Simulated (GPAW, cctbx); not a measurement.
# AlFe: what bonding does to one electron reflection, worked out

AlFe, Pm-3m (no. 221), a = 2.8845 Å, b = 2.8845 Å, c = 2.8845 Å, α = 90.00°, β = 90.00°, γ = 90.00°.

| atom | mult. | x | y | z |
| --- | --- | --- | --- | --- |
| Fe1 | 1 | 1/2 | 1/2 | 1/2 |
| Al1 | 1 | 0 | 0 | 0 |

The structure was built from the caesium chloride structure type, with a starting volume within about 10 % of a database entry's, and then relaxed; it need not be the stable form.

A DFT run (GPAW, PBE, 450 eV, 8×8×8 k-points, Fermi–Dirac width 0.1 eV, spin-polarised) gives the static X-ray structure factor of 010 as 11.472 e for the conventional cell; superposed free atoms give 11.309 e. **Problem.** Find the Fourier component V of the crystal potential and the two-beam extinction distance at 120 kV in both cases.

**1. Geometry**

The cell volume is Ω = 24.00 Å³ and d(010) = 2.8845 Å, so g = 1/d = 0.3467 Å⁻¹.

**2. The nuclei**

Electrons feel nuclei as well as electrons, so the nuclear charges are summed with the same phases.

Phase sums Σ exp(2πi h·x), turned so that the total is real and positive: Fe +1.000, Al -1.000. Then F_Z = 26 × (+1.000) + 13 × (-1.000) = 13.00 e. The electron term has the same sign for this reflection.

**3. Mott–Bethe**

Poisson's equation, term by term, gives V = (e/4πε₀)(F_Z − F)/(πΩg²), with e/4πε₀ = 14.3996 V Å.

The prefactor is 14.3996 × 2.8845²/(π × 24.00) = 1.58898 V per electron. Free atoms: (13.00 − 11.309) × 1.58898 = 2.687 V. Crystal: (13.00 − 11.472) × 1.58898 = 2.428 V. F changes by +1.44 % and V by -9.6 %: the same 0.16 e is measured against F_Z − F = 1.7 e in place of F = 11.3 e.

**4. Extinction distance**

In the two-beam case ξ = 1/(λU) with U = 2γm₀eV/h², that is ξ = 150.41 V Å²/(γλV).

At 120 kV, λ = 0.03349 Å and γ = 1.2348. Free atoms: ξ = 1354 Å. Crystal: ξ = 1498 Å. The thickness fringes go as sin²(πt/ξ), so the two patterns slip by a quarter of a period when t|1/ξ₁ − 1/ξ₀| = 1/4, at t ≈ 351 nm. Thermal motion, absorption and many-beam coupling, left out here, change a real pattern.

**5. Answer**

V(010) is 2.43 V against 2.69 V, and ξ is 1498 against 1354 Å. Limits: static atoms, two beams; a ferromagnetic start is the only order tried, and the real ground state may be antiferromagnetic or insulating.

Run times and hardware (AlFe), on shared hosts:

| program | run | level | atoms | k-mesh | cutoff | hardware | wall time |
| --- | --- | --- | --- | --- | --- | --- | --- |
| GPAW | relaxation | PBE, spin-polarised | 2 | 6×6×6 | 570 eV | 4 MPI ranks of Arm Neoverse V1 | 20 s |
| GPAW | SCF and density | PBE, spin-polarised | 2 | 8×8×8 | 450 eV | 4 MPI ranks of Arm Neoverse V1 | 8.5 s |
| cctbx | structure factors | – | – | – | – | 1 thread of Arm Neoverse V1 | 0.39 s |

Each time is that of one step. Some steps read the files of earlier runs, which need not all be listed here.
